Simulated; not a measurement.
# Se on Mo(110), shortbridge start, 2x2 cell: photoemission fingerprints, part 2 of 2

What would XPS and UPS show for Se on Mo(110), shortbridge start, 2x2 cell?

DFT, PBE, plane-wave PAW, scalar-relativistic; PAW set soft_1.

So far, work function, upper face (eV): step 2 (the clean face) 4.58; step 3 (relaxation) 4.62.

### 4. Layer-resolved bands, DOS and potential (continued)

A(k,E), bottom over k along the path and E. Zero: Fermi level.

Ten even steps from '_' (0.01 eV⁻¹) to '@' (2.69 eV⁻¹), each cell a mean:
```
::::..==--====**==****++==::::::==--====****++++--::::::--::
__::..--::--++**##%%++--::..--..--::==++++****++==::::====..
__......==--::==%%**==..____::__::==::::--**::..--**====::__
::..--..::::..--####::__..::..--..::::::++::....++--**==..::
--::::::++====**####::....--::----++====**--..--==..::::::--
..::::**==**%%@@%%::::----..----++==##%%**%%****::::------..
....==**####****@@::..::......++**####**%%####==::--====::..
__..--++**==------++::..__....==**++------++**==--++**++::__
::==++++--::::--::--::::::::==++++--::----++##**++====--==::
****++==--::::....--::::--****++==--::::::::==++++==++******
++==::..::::::....----..::++==::..::::::....--==++##****++++
::--==--..______::==++--::----==--..______--==++++++++--==--
====------____..----==****====--==::____..----====--::----==
::::::::--::..----::====--::::::::==....==::::......__..::::
------::::====--....--====----::::::====--....__________::--
....__....::::::..____::--........::::::::________________..
________..::::....______________..__::::....________________
________..____..__________________..____..__________________
________....__..__________________........__________________
__________..::______________________....____________________
____________________________________________________________
____________________________________________________________
```
Columns: k along the path (Å⁻¹) from 0 to 6.17 (not evenly spaced); rows upwards: E (eV) from -7.7 to 0.772.

Peaks of A(k,E) at the labelled points: for each region the eleven nearest the zero at most, each over 6 % of that point's highest, less those above the energy where the solved bands run out; weight and spread sum the levels within three half widths or 0.3 eV, so near peaks share levels. Peaks of the spectral function, the first 40 of 160 rows:

| point | weight on | E (eV) | A (1/eV) | weight near the peak | rms spread of levels (eV) |
| --- | --- | --- | --- | --- | --- |
| (½,0) | total | -4.98 | 4.069 | 2.033 | 0.102 |
| (½,0) | total | -4.5 | 1.736 | 0.887 | 0.154 |
| (½,0) | total | -3.94 | 2.977 | 1.905 | 0.234 |
| (½,0) | total | -3.22 | 4.61 | 3.783 | 0.218 |
| (½,0) | total | -2.86 | 3.849 | 3.636 | 0.222 |
| (½,0) | total | -1.82 | 1.077 | 0.569 | 0.181 |
| (½,0) | total | -1.46 | 0.938 | 0.663 | 0.247 |
| (½,0) | total | -0.82 | 2.235 | 1.819 | 0.189 |
| (½,0) | top | -4.98 | 0.727 | 0.414 | 0.156 |
| (½,0) | top | -4.48 | 0.615 | 0.398 | 0.145 |
| (½,0) | top | -4.24 | 0.694 | 0.533 | 0.227 |
| (½,0) | top | -3.92 | 0.55 | 0.668 | 0.321 |
| (½,0) | top | -3.48 | 1.071 | 0.789 | 0.205 |
| (½,0) | top | -2.82 | 1.033 | 0.754 | 0.199 |
| (½,0) | top | -1.82 | 0.43 | 0.299 | 0.182 |
| (½,0) | top | -1.48 | 0.447 | 0.328 | 0.223 |
| (½,0) | top | -0.92 | 0.453 | 0.356 | 0.203 |
| (½,0) | top | 0.86 | 0.837 | 0.559 | 0.181 |
| (½,0) | middle | -4.98 | 2.032 | 1.01 | 0.077 |
| (½,0) | middle | -3.94 | 0.703 | 0.321 | 0.159 |
| (½,0) | middle | -3.24 | 1.751 | 1.143 | 0.173 |
| (½,0) | middle | -1.82 | 0.305 | 0.147 | 0.18 |
| (½,0) | middle | -0.78 | 0.939 | 0.69 | 0.162 |
| (½,0) | bottom | -4.98 | 1.308 | 0.608 | 0.082 |
| (½,0) | bottom | -4.48 | 0.755 | 0.387 | 0.147 |
| (½,0) | bottom | -3.96 | 1.733 | 0.915 | 0.128 |
| (½,0) | bottom | -3.18 | 1.986 | 1.622 | 0.177 |
| (½,0) | bottom | -2.86 | 2.014 | 1.809 | 0.203 |
| (½,0) | bottom | -1.82 | 0.341 | 0.123 | 0.159 |
| (½,0) | bottom | -0.92 | 0.923 | 0.772 | 0.203 |
| Γ | total | -6.76 | 2.184 | 0.987 | 0 |
| Γ | total | -5.58 | 2.46 | 1.459 | 0.13 |
| Γ | total | -5.34 | 2.149 | 1.976 | 0.223 |
| Γ | total | -4.88 | 2.561 | 1.579 | 0.173 |
| Γ | total | -3.28 | 2.583 | 1.235 | 0.131 |
| Γ | total | -2.7 | 2.602 | 1.101 | 0.074 |
| Γ | total | -1.98 | 3.127 | 2.214 | 0.203 |
| Γ | total | -1.46 | 6.191 | 4.004 | 0.17 |
| Γ | total | 0.34 | 3.739 | 1.755 | 0.067 |
| Γ | top | -5.36 | 0.628 | 0.642 | 0.224 |

The DOS has structure finer than the step of the table below, so its rows give means over 0.5 eV, whole bins alone (the curve runs from -15.2 to 0.575 eV). Peaks (eV: height): total -13.22: 6.79, -3.73: 23.7, -2.83: 26.6, -1.62: 24.2; Mo 4d -3.73: 19.4, -2.83: 24.5; Mo 5s -13.22: 0.559, -4.72: 4.25, -1.32: 2.25, 0.07: 1.52; Se 4p -4.22: 1.86; Mo 5p* -3.73: 0.436, -1.52: 0.762, 0.38: 0.864.

* holds the states left over by the projection beside any projected weight of its own. Table of DOS by E, zero at the Fermi level; means over each step; values in states/eV/cell:

| E (eV) | total | Mo 4d | Mo 5s | Se 4p | Mo 5p* | Se 4s |
| --- | --- | --- | --- | --- | --- | --- |
| -14.0 | 8.8e-5 | 0 | 7.6e-6 | 0 | 0 | 7.3e-5 |
| -13.5 | 2.18 | 0.162 | 0.181 | 0.00929 | 0.0145 | 1.81 |
| -13.0 | 1.82 | 0.136 | 0.149 | 0.00771 | 0.0123 | 1.51 |
| -12.5 | 7.2e-5 | 0 | 5.8e-6 | 0 | 0 | 6.0e-5 |
| -12.0 | 0 | 0 | 0 | 0 | 0 | 0 |
| -11.5 | 0 | 0 | 0 | 0 | 0 | 0 |
| -11.0 | 0 | 0 | 0 | 0 | 0 | 0 |
| -10.5 | 0 | 0 | 0 | 0 | 0 | 0 |
| -10.0 | 0 | 0 | 0 | 0 | 0 | 0 |
| -9.5 | 0 | 0 | 0 | 0 | 0 | 0 |
| -9.0 | 0 | 0 | 0 | 0 | 0 | 0 |
| -8.5 | 0 | 0 | 0 | 0 | 0 | 0 |
| -8.0 | 0 | 0 | 0 | 0 | 0 | 0 |
| -7.5 | 0 | 0 | 0 | 0 | 0 | 0 |
| -7.0 | 0.0948 | 8.1e-4 | 0.0910 | 7.3e-4 | 0.00128 | 9.3e-4 |
| -6.5 | 0.845 | 0.0119 | 0.802 | 0.00784 | 0.0160 | 0.00762 |
| -6.0 | 1.08 | 0.0468 | 0.973 | 0.0165 | 0.0305 | 0.00813 |
| -5.5 | 2.43 | 0.579 | 1.62 | 0.138 | 0.0649 | 0.0351 |
| -5.0 | 11.1 | 7.08 | 3.08 | 0.705 | 0.171 | 0.0739 |
| -4.5 | 18.5 | 13.0 | 3.60 | 1.48 | 0.299 | 0.0832 |
| -4.0 | 20.5 | 15.8 | 2.76 | 1.58 | 0.356 | 0.0260 |
| -3.5 | 20.8 | 17.8 | 1.54 | 1.08 | 0.367 | 0.0155 |
| -3.0 | 25.3 | 23.2 | 0.571 | 1.13 | 0.424 | 0.0165 |
| -2.5 | 22.2 | 20.3 | 0.683 | 0.773 | 0.416 | 0.0130 |
| -2.0 | 21.3 | 18.7 | 1.28 | 0.675 | 0.557 | 0.00790 |
| -1.5 | 22.5 | 19.2 | 2.03 | 0.500 | 0.727 | 0.0112 |
| -1.0 | 15.3 | 12.8 | 1.63 | 0.293 | 0.628 | 0.00986 |
| -0.5 | 12.0 | 10.0 | 1.26 | 0.184 | 0.516 | 0.00605 |
| 0.0 | 14.2 | 12.1 | 1.26 | 0.185 | 0.656 | 0.00849 |

Simulated valence spectra by photon energy, shown to 13 eV, since a deeper line would dwarf them at some energies; the 100 % can be that line's tail at the edge; this run's widths, added to any smearing of the DOS itself: Gaussian 0.15 eV, Lorentzian 0.1 eV. Intensity against binding energy, zero at the Fermi level; values in % of the maximum within 13 eV:

| binding energy (eV) | 21.2 eV | 60 eV | 1486.7 eV | 2150 eV | 8047.8 eV |
| --- | --- | --- | --- | --- | --- |
| -1.0 | 0.802 | 0.902 | 0.779 | 0.781 | 0.816 |
| -0.5 | 1.63 | 1.85 | 1.58 | 1.58 | 1.64 |
| 0.0 | 24.1 | 27.7 | 23.2 | 23.1 | 23.6 |
| 0.5 | 42.3 | 48.5 | 41.1 | 41.3 | 43.8 |
| 1.0 | 59.4 | 70.0 | 55.9 | 55.7 | 58.1 |
| 1.5 | 83.4 | 93.1 | 80.8 | 80.9 | 82.7 |
| 2.0 | 83.0 | 89.4 | 80.2 | 79.9 | 76.9 |
| 2.5 | 88.8 | 95.8 | 85.3 | 84.8 | 76.7 |
| 3.0 | 99.4 | 97.6 | 99.3 | 99.2 | 90.2 |
| 3.5 | 85.7 | 93.2 | 81.9 | 81.9 | 82.2 |
| 4.0 | 73.7 | 78.3 | 74.9 | 76.9 | 92.3 |
| 4.5 | 68.0 | 74.6 | 69.0 | 71.2 | 96.1 |
| 5.0 | 39.4 | 44.4 | 40.8 | 42.5 | 65.4 |
| 5.5 | 6.00 | 8.57 | 7.59 | 8.70 | 23.3 |
| 6.0 | 1.53 | 2.23 | 2.55 | 3.17 | 11.3 |
| 6.5 | 0.818 | 1.33 | 1.68 | 2.18 | 8.88 |
| 7.0 | 0.479 | 0.593 | 0.587 | 0.654 | 1.53 |
| 7.5 | 0.347 | 0.411 | 0.373 | 0.391 | 0.616 |
| 8.0 | 0.268 | 0.326 | 0.288 | 0.301 | 0.452 |
| 8.5 | 0.215 | 0.273 | 0.235 | 0.245 | 0.371 |
| 9.0 | 0.177 | 0.239 | 0.199 | 0.209 | 0.329 |
| 9.5 | 0.149 | 0.221 | 0.175 | 0.187 | 0.313 |
| 10.0 | 0.127 | 0.216 | 0.161 | 0.174 | 0.322 |
| 10.5 | 0.110 | 0.228 | 0.157 | 0.174 | 0.362 |
| 11.0 | 0.0957 | 0.266 | 0.167 | 0.190 | 0.455 |
| 11.5 | - | 0.360 | 0.202 | 0.239 | 0.661 |
| 12.0 | - | 0.612 | 0.308 | 0.380 | 1.20 |
| 12.5 | - | 1.63 | 0.748 | 0.959 | 3.32 |

Maxima picked by a test of local sharpness, so broad peaks and shoulders can be missing; peaks within 0.45 eV of a curve's cut are left out. Valence peaks, by row:

| photon energy (eV) | binding energy (eV) | height (% of the maximum within 13 eV) | main shell | its share (%) |
| --- | --- | --- | --- | --- |
| 21.2 | 4.25 | 76.79 | Mo 4d | 80.2 |
| 21.2 | 2.9 | 100 | Mo 4d | 90.09 |
| 21.2 | 1.65 | 86.44 | Mo 4d | 94.4 |
| 60 | 13.25 | 121.4 | Se 4s | 95.06 |
| 60 | 4.25 | 83.51 | Mo 4d | 70.45 |
| 60 | 3.5 | 93.4 | Mo 4d | 83.94 |
| 60 | 2.8 | 100 | Mo 4d | 85.29 |
| 60 | 1.6 | 94.75 | Mo 4d | 91.62 |
| 1487 | 13.25 | 53.28 | Se 4s | 93.86 |
| 1487 | 4.2 | 77.11 | Mo 4d | 77.35 |
| 1487 | 3.65 | 83.02 | Mo 4d | 86.4 |
| 1487 | 2.95 | 100 | Mo 4d | 90.04 |
| 1487 | 1.65 | 84.2 | Mo 4d | 92.2 |
| 2150 | 13.25 | 69.67 | Se 4s | 95.14 |
| 2150 | 4.2 | 79.24 | Mo 4d | 73.47 |
| 2150 | 3.65 | 83.8 | Mo 4d | 83.74 |
| 2150 | 2.95 | 100 | Mo 4d | 88.51 |
| 2150 | 1.65 | 84.19 | Mo 4d | 90.19 |
| 8048 | 13.25 | 252.9 | Se 4s | 97.41 |
| 8048 | 4.25 | 100 | Mo 4d | 43.61 |
| 8048 | 3.75 | 92.6 | Mo 4d | 56.58 |
| 8048 | 2.95 | 90.91 | Mo 4d | 74.97 |
| 8048 | 1.6 | 84.56 | Mo 4d | 68.41 |

The planar mean, electrostatic potential oscillates, so the rows of the table below give means over windows of 1 Å about each position, cut where the curve ends. Its maxima inside the range that stand out by 2 % of the span (Å: eV): 8.7: -2.22, 10.9: -2.26, 13.1: -2.72. Its minima: 7.5: -22.5, 9.7: -22.9, 11.9: -22.8, 14.1: -22.6.

From the Fermi level. Table of planar mean, electrostatic potential by z; means over each step:

| z (Å) | planar mean, electrostatic potential (eV) |
| --- | --- |
| 0 | 4.66 |
| 1 | 4.67 |
| 2 | 4.68 |
| 3 | 4.67 |
| 4 | 4.66 |
| 5 | 4.45 |
| 6 | 2.35 |
| 7 | -13.2 |
| 8 | -13.4 |
| 9 | -9.12 |
| 10 | -17.7 |
| 11 | -5.95 |
| 12 | -19.6 |
| 13 | -6.18 |
| 14 | -18.8 |
| 15 | -6.79 |
| 16 | 1.18 |
| 17 | 3.38 |
| 18 | 4.56 |
| 19 | 4.63 |
| 20 | 4.63 |
| 21 | 4.63 |
| 22 | 4.63 |
| 23 | 4.64 |

Shapes are the site's partial DOS without matrix elements, which overweights lines from ligand s bands. Intensity against emission energy less the core level's binding energy, zero at the Fermi level; read off at these points; values in % of the unpolarised maximum:

| emission energy less the core level's binding energy (eV) | Se K-beta valence | Se K-beta valence, E along x | Se K-beta valence, E along y | Se K-beta valence, E along z | Se L3-N1 | Mo L-beta2 |
| --- | --- | --- | --- | --- | --- | --- |
| -15.00 | 1.71 | 1.60 | 1.58 | 1.94 | 9.48 | 1.15 |
| -14.50 | 1.91 | 1.74 | 1.73 | 2.25 | 18.0 | 1.29 |
| -14.00 | 2.16 | 1.91 | 1.90 | 2.65 | 41.6 | 1.49 |
| -13.50 | 2.42 | 2.11 | 2.10 | 3.06 | 88.9 | 1.72 |
| -13.00 | 2.65 | 2.34 | 2.32 | 3.30 | 86.6 | 1.86 |
| -12.50 | 2.86 | 2.60 | 2.59 | 3.39 | 39.7 | 1.92 |
| -12.00 | 3.11 | 2.92 | 2.91 | 3.52 | 17.3 | 2.03 |
| -11.50 | 3.46 | 3.29 | 3.28 | 3.79 | 9.23 | 2.21 |
| -11.00 | 3.90 | 3.75 | 3.74 | 4.21 | 5.70 | 2.47 |
| -10.50 | 4.47 | 4.30 | 4.31 | 4.78 | 3.88 | 2.79 |
| -10.00 | 5.18 | 4.99 | 5.01 | 5.55 | 2.83 | 3.20 |
| -9.50 | 6.10 | 5.86 | 5.90 | 6.55 | 2.18 | 3.72 |
| -9.00 | 7.31 | 6.98 | 7.06 | 7.88 | 1.75 | 4.39 |
| -8.50 | 8.92 | 8.46 | 8.59 | 9.70 | 1.48 | 5.28 |
| -8.00 | 11.1 | 10.5 | 10.7 | 12.3 | 1.32 | 6.48 |
| -7.50 | 14.3 | 13.3 | 13.7 | 16.0 | 1.29 | 8.17 |
| -7.00 | 19.0 | 17.4 | 18.1 | 21.6 | 1.44 | 10.7 |
| -6.50 | 26.2 | 23.5 | 24.8 | 30.2 | 1.83 | 14.6 |
| -6.00 | 37.2 | 33.0 | 35.3 | 43.3 | 2.57 | 21.2 |
| -5.50 | 53.2 | 47.5 | 51.0 | 61.1 | 3.99 | 32.2 |
| -5.00 | 72.8 | 67.7 | 70.7 | 80.0 | 5.45 | 47.9 |
| -4.50 | 90.2 | 90.4 | 88.6 | 91.8 | 5.44 | 65.2 |
| -4.22 | 96.5 | 101 | 94.8 | 93.5 | 4.66 | 73.9 |
| -4.00 | 99.2 | 107 | 97.2 | 92.8 | 3.93 | 80.1 |
| -3.82 | 100.0 | 111 | 97.8 | 91.5 | 3.40 | 84.7 |
| -3.62 | 99.5 | 112 | 97.3 | 89.7 | 2.94 | 89.2 |
| -3.50 | 98.7 | 111 | 96.6 | 88.6 | 2.73 | 91.7 |
| -3.00 | 92.1 | 101 | 91.2 | 83.6 | 2.18 | 98.7 |
| -2.50 | 81.8 | 85.9 | 82.6 | 76.7 | 1.79 | 99.5 |
| -2.00 | 69.8 | 70.2 | 72.0 | 66.9 | 1.49 | 95.0 |
| -1.50 | 57.4 | 56.5 | 60.5 | 55.1 | 1.34 | 86.0 |
| -1.00 | 45.5 | 44.9 | 48.2 | 43.3 | 1.17 | 72.6 |
| -0.50 | 34.8 | 34.6 | 36.3 | 33.3 | 0.925 | 57.0 |
| 0.00 | 25.9 | 25.8 | 26.6 | 25.1 | 0.670 | 40.9 |
| 0.50 | 19.0 | 19.0 | 19.4 | 18.5 | 0.444 | 27.2 |
| 1.00 | 14.2 | 14.2 | 14.4 | 13.8 | 0.324 | 18.1 |

Window up to 0.6 eV. Shell moments, by row:

| element | shell | occupied states an atom | centre of occupied part (eV) | rms width of occupied part (eV) | centre up to the window's top (eV) | rms width up to the window's top (eV) |
| --- | --- | --- | --- | --- | --- | --- |
| Se | 4s | 1.822 | -12.47 | 2.607 | -12.44 | 2.67 |
| Se | 4p | 4.329 | -3.376 | 1.294 | -3.256 | 1.431 |
| Mo | 5s | 0.7118 | -3.702 | 2.112 | -3.458 | 2.258 |
| Mo | 5p* | 0.1531 | -2.314 | 1.675 | -1.888 | 1.815 |
| Mo | 4d | 5.128 | -2.631 | 1.381 | -2.308 | 1.599 |

Shapes are the site's partial DOS without matrix elements, which overweights lines from ligand s bands. Emission peaks, by row:

| line | energy (eV) | height (%) |
| --- | --- | --- |
| Se K-beta valence | -3.8 | 100 |
| Se K-beta valence, E along x | -3.65 | 111.6 |
| Se K-beta valence, E along y | -3.8 | 97.84 |
| Se K-beta valence, E along z | -4.2 | 93.51 |
| Se L3-N1 | -13.25 | 100 |
| Se L3-N1 | -4.75 | 5.711 |
| Mo L-beta2 | -2.7 | 100 |

The spectra weight each projected shell by its atomic cross section (Dirac–Hartree–Slater) and angular factor, for unpolarised light with the analyser at 60° from the beam. Broadening, on top of any smearing of the DOS itself: a Gaussian of 0.15 eV and a Lorentzian of 0.1 eV plus 0 times the binding energy (full widths), Fermi edge at 20 K. Each atom is damped by exp[−depth/(λ cos θ)], θ = 75° from the normal, λ from the universal curve. Curves are cut 10 eV under the photon energy, above any shell that the free atom's threshold puts out of reach, or at the lower edge of the window: 11.2 eV at 21.2 eV, 15.2 eV at 60 eV, 15.2 eV at 1486.7 eV, 15.2 eV at 2150 eV and 15.2 eV at 8047.8 eV. A star in tables and legends marks shells that hold the states left over by the projection (1.3 % of the filled ones), a stand-in for orbitals that the files don't project on. Dipole terms alone, which is rough above 3 keV; no background, satellites or final-state effects.

How the area divides among the shells (%):

| shell | 21.2 eV | 60 eV | 1486.7 eV | 2150 eV | 8047.8 eV |
| --- | --- | --- | --- | --- | --- |
| Se 4s | 0.0 | 11.5 | 5.8 | 7.5 | 21.6 |
| Se 4p | 10.1 | 11.9 | 8.6 | 9.4 | 10.9 |
| Mo 5s | 0.1 | 1.0 | 3.0 | 4.6 | 20.8 |
| Mo 4d | 89.8 | 75.6 | 82.3 | 78.3 | 46.1 |

Cross sections used, in Mb an electron:

| shell | 21.2 eV | 60 eV | 1486.7 eV | 2150 eV | 8047.8 eV |
| --- | --- | --- | --- | --- | --- |
| Se 4s | - | 0.091 | 0.0011 | 5.4e-4 | 3.3e-5 |
| Se 4p | 2.0 | 0.044 | 6.9e-4 | 2.9e-4 | 7.5e-6 |
| Mo 5s | 0.022 | 0.023 | 2.2e-4 | 1.1e-4 | 7.6e-6 |
| Mo 4d | 5.0 | 0.24 | 8.4e-4 | 2.7e-4 | 2.5e-6 |

Regions along c: top from 13.3 to 20.0 Å, middle from 10.3 to 13.3 Å, bottom from 3.5 to 10.3 Å.

The largest force component on a free atom is 0.044 eV/Å, a little over the usual target of 0.03 eV/Å. At the Fermi level the DOS is 14.56 states/eV a cell, and on the broadened curves Mo 4d holds 84 % of the total there.

### 5. Outcome

| Item | Value |
| --- | --- |
| work function | 4.63 eV (other face 4.68 eV) |
| change from the clean face | +0.05 eV |
| Mo 4d centre of the filled part above −10 eV, from the plotted curve, layer 1 | -2.52 eV |
| Mo 4d centre of the filled part above −10 eV, from the plotted curve, layer 3 | -2.90 eV |

The Fermi level of Se on Mo(110), shortbridge start, 2x2 cell lies 4.63 eV (other face 4.68 eV) below the vacuum, a change of +0.05 eV from the clean face. Only the strongest levels a point were stored, too few to count surface states. The group slid 1.4 Å sideways from its starting site. After relaxation Se1 stands 1.87 Å above the top layer, bonded to 4 Mo atoms at 2.52 to 2.91 Å. The bare lower face differs from the lower face of the clean 1×1 slab by 0.04 eV, a measure of the error from mesh and slab. A full set of core levels wasn't obtained in this session. At 21.2 eV the valence spectrum has its highest listed peaks within 10.8 eV at 1.6 eV (Mo 4d), 2.9 eV (Mo 4d) and 4.2 eV (Mo 4d). At 1486.7 eV the valence spectrum has its highest listed peaks within 13 eV at 1.6 eV (Mo 4d), 3.0 eV (Mo 4d), 3.6 eV (Mo 4d) and 4.2 eV (Mo 4d). The shell named is the one with most of the intensity, cross sections included, not always the one with most states there. In the main run, from 1486.7 eV towards hard X-rays the Mo 5s share grows by 18 points, as its cross section falls more slowly with photon energy than those of the shells it gains on. The slab's own atoms span 6.7 Å, so bulk bands appear as a few quantum-well levels, and states of the two faces can mix.

What the underlying runs cost (PBE, cutoff 420 eV), all on 1 × NVIDIA GB200 with 8 threads of Arm Neoverse V2, shared host:

| run | formula | atoms | k-mesh | wall time |
| --- | --- | --- | --- | --- |
| relaxation of atoms and DOS | Mo | 4 | 18×18×1 | 6.3 s |
| relaxation of atoms | Mo16Se | 17 | 6×8×1 | 17 s |
| SCF, states at listed k-points and DOS | Mo16Se | 17 | 8×8×1 | 8 s |

[Logs are printed without paths, hosts, clocks, repeated set-up lines and the standing remarks that a program may print on its own settings, such as how far it seeks lower states.]

[Hosts, paths, dates, database ids (printed as entryN), source tags and the programs' standing remarks are cut or masked in the printed files.]

[Maps of the electrostatic potential energy from the program leave out the sawtooth potential of an applied field or a dipole correction, so their vacuum need not be flat; work functions include it.]
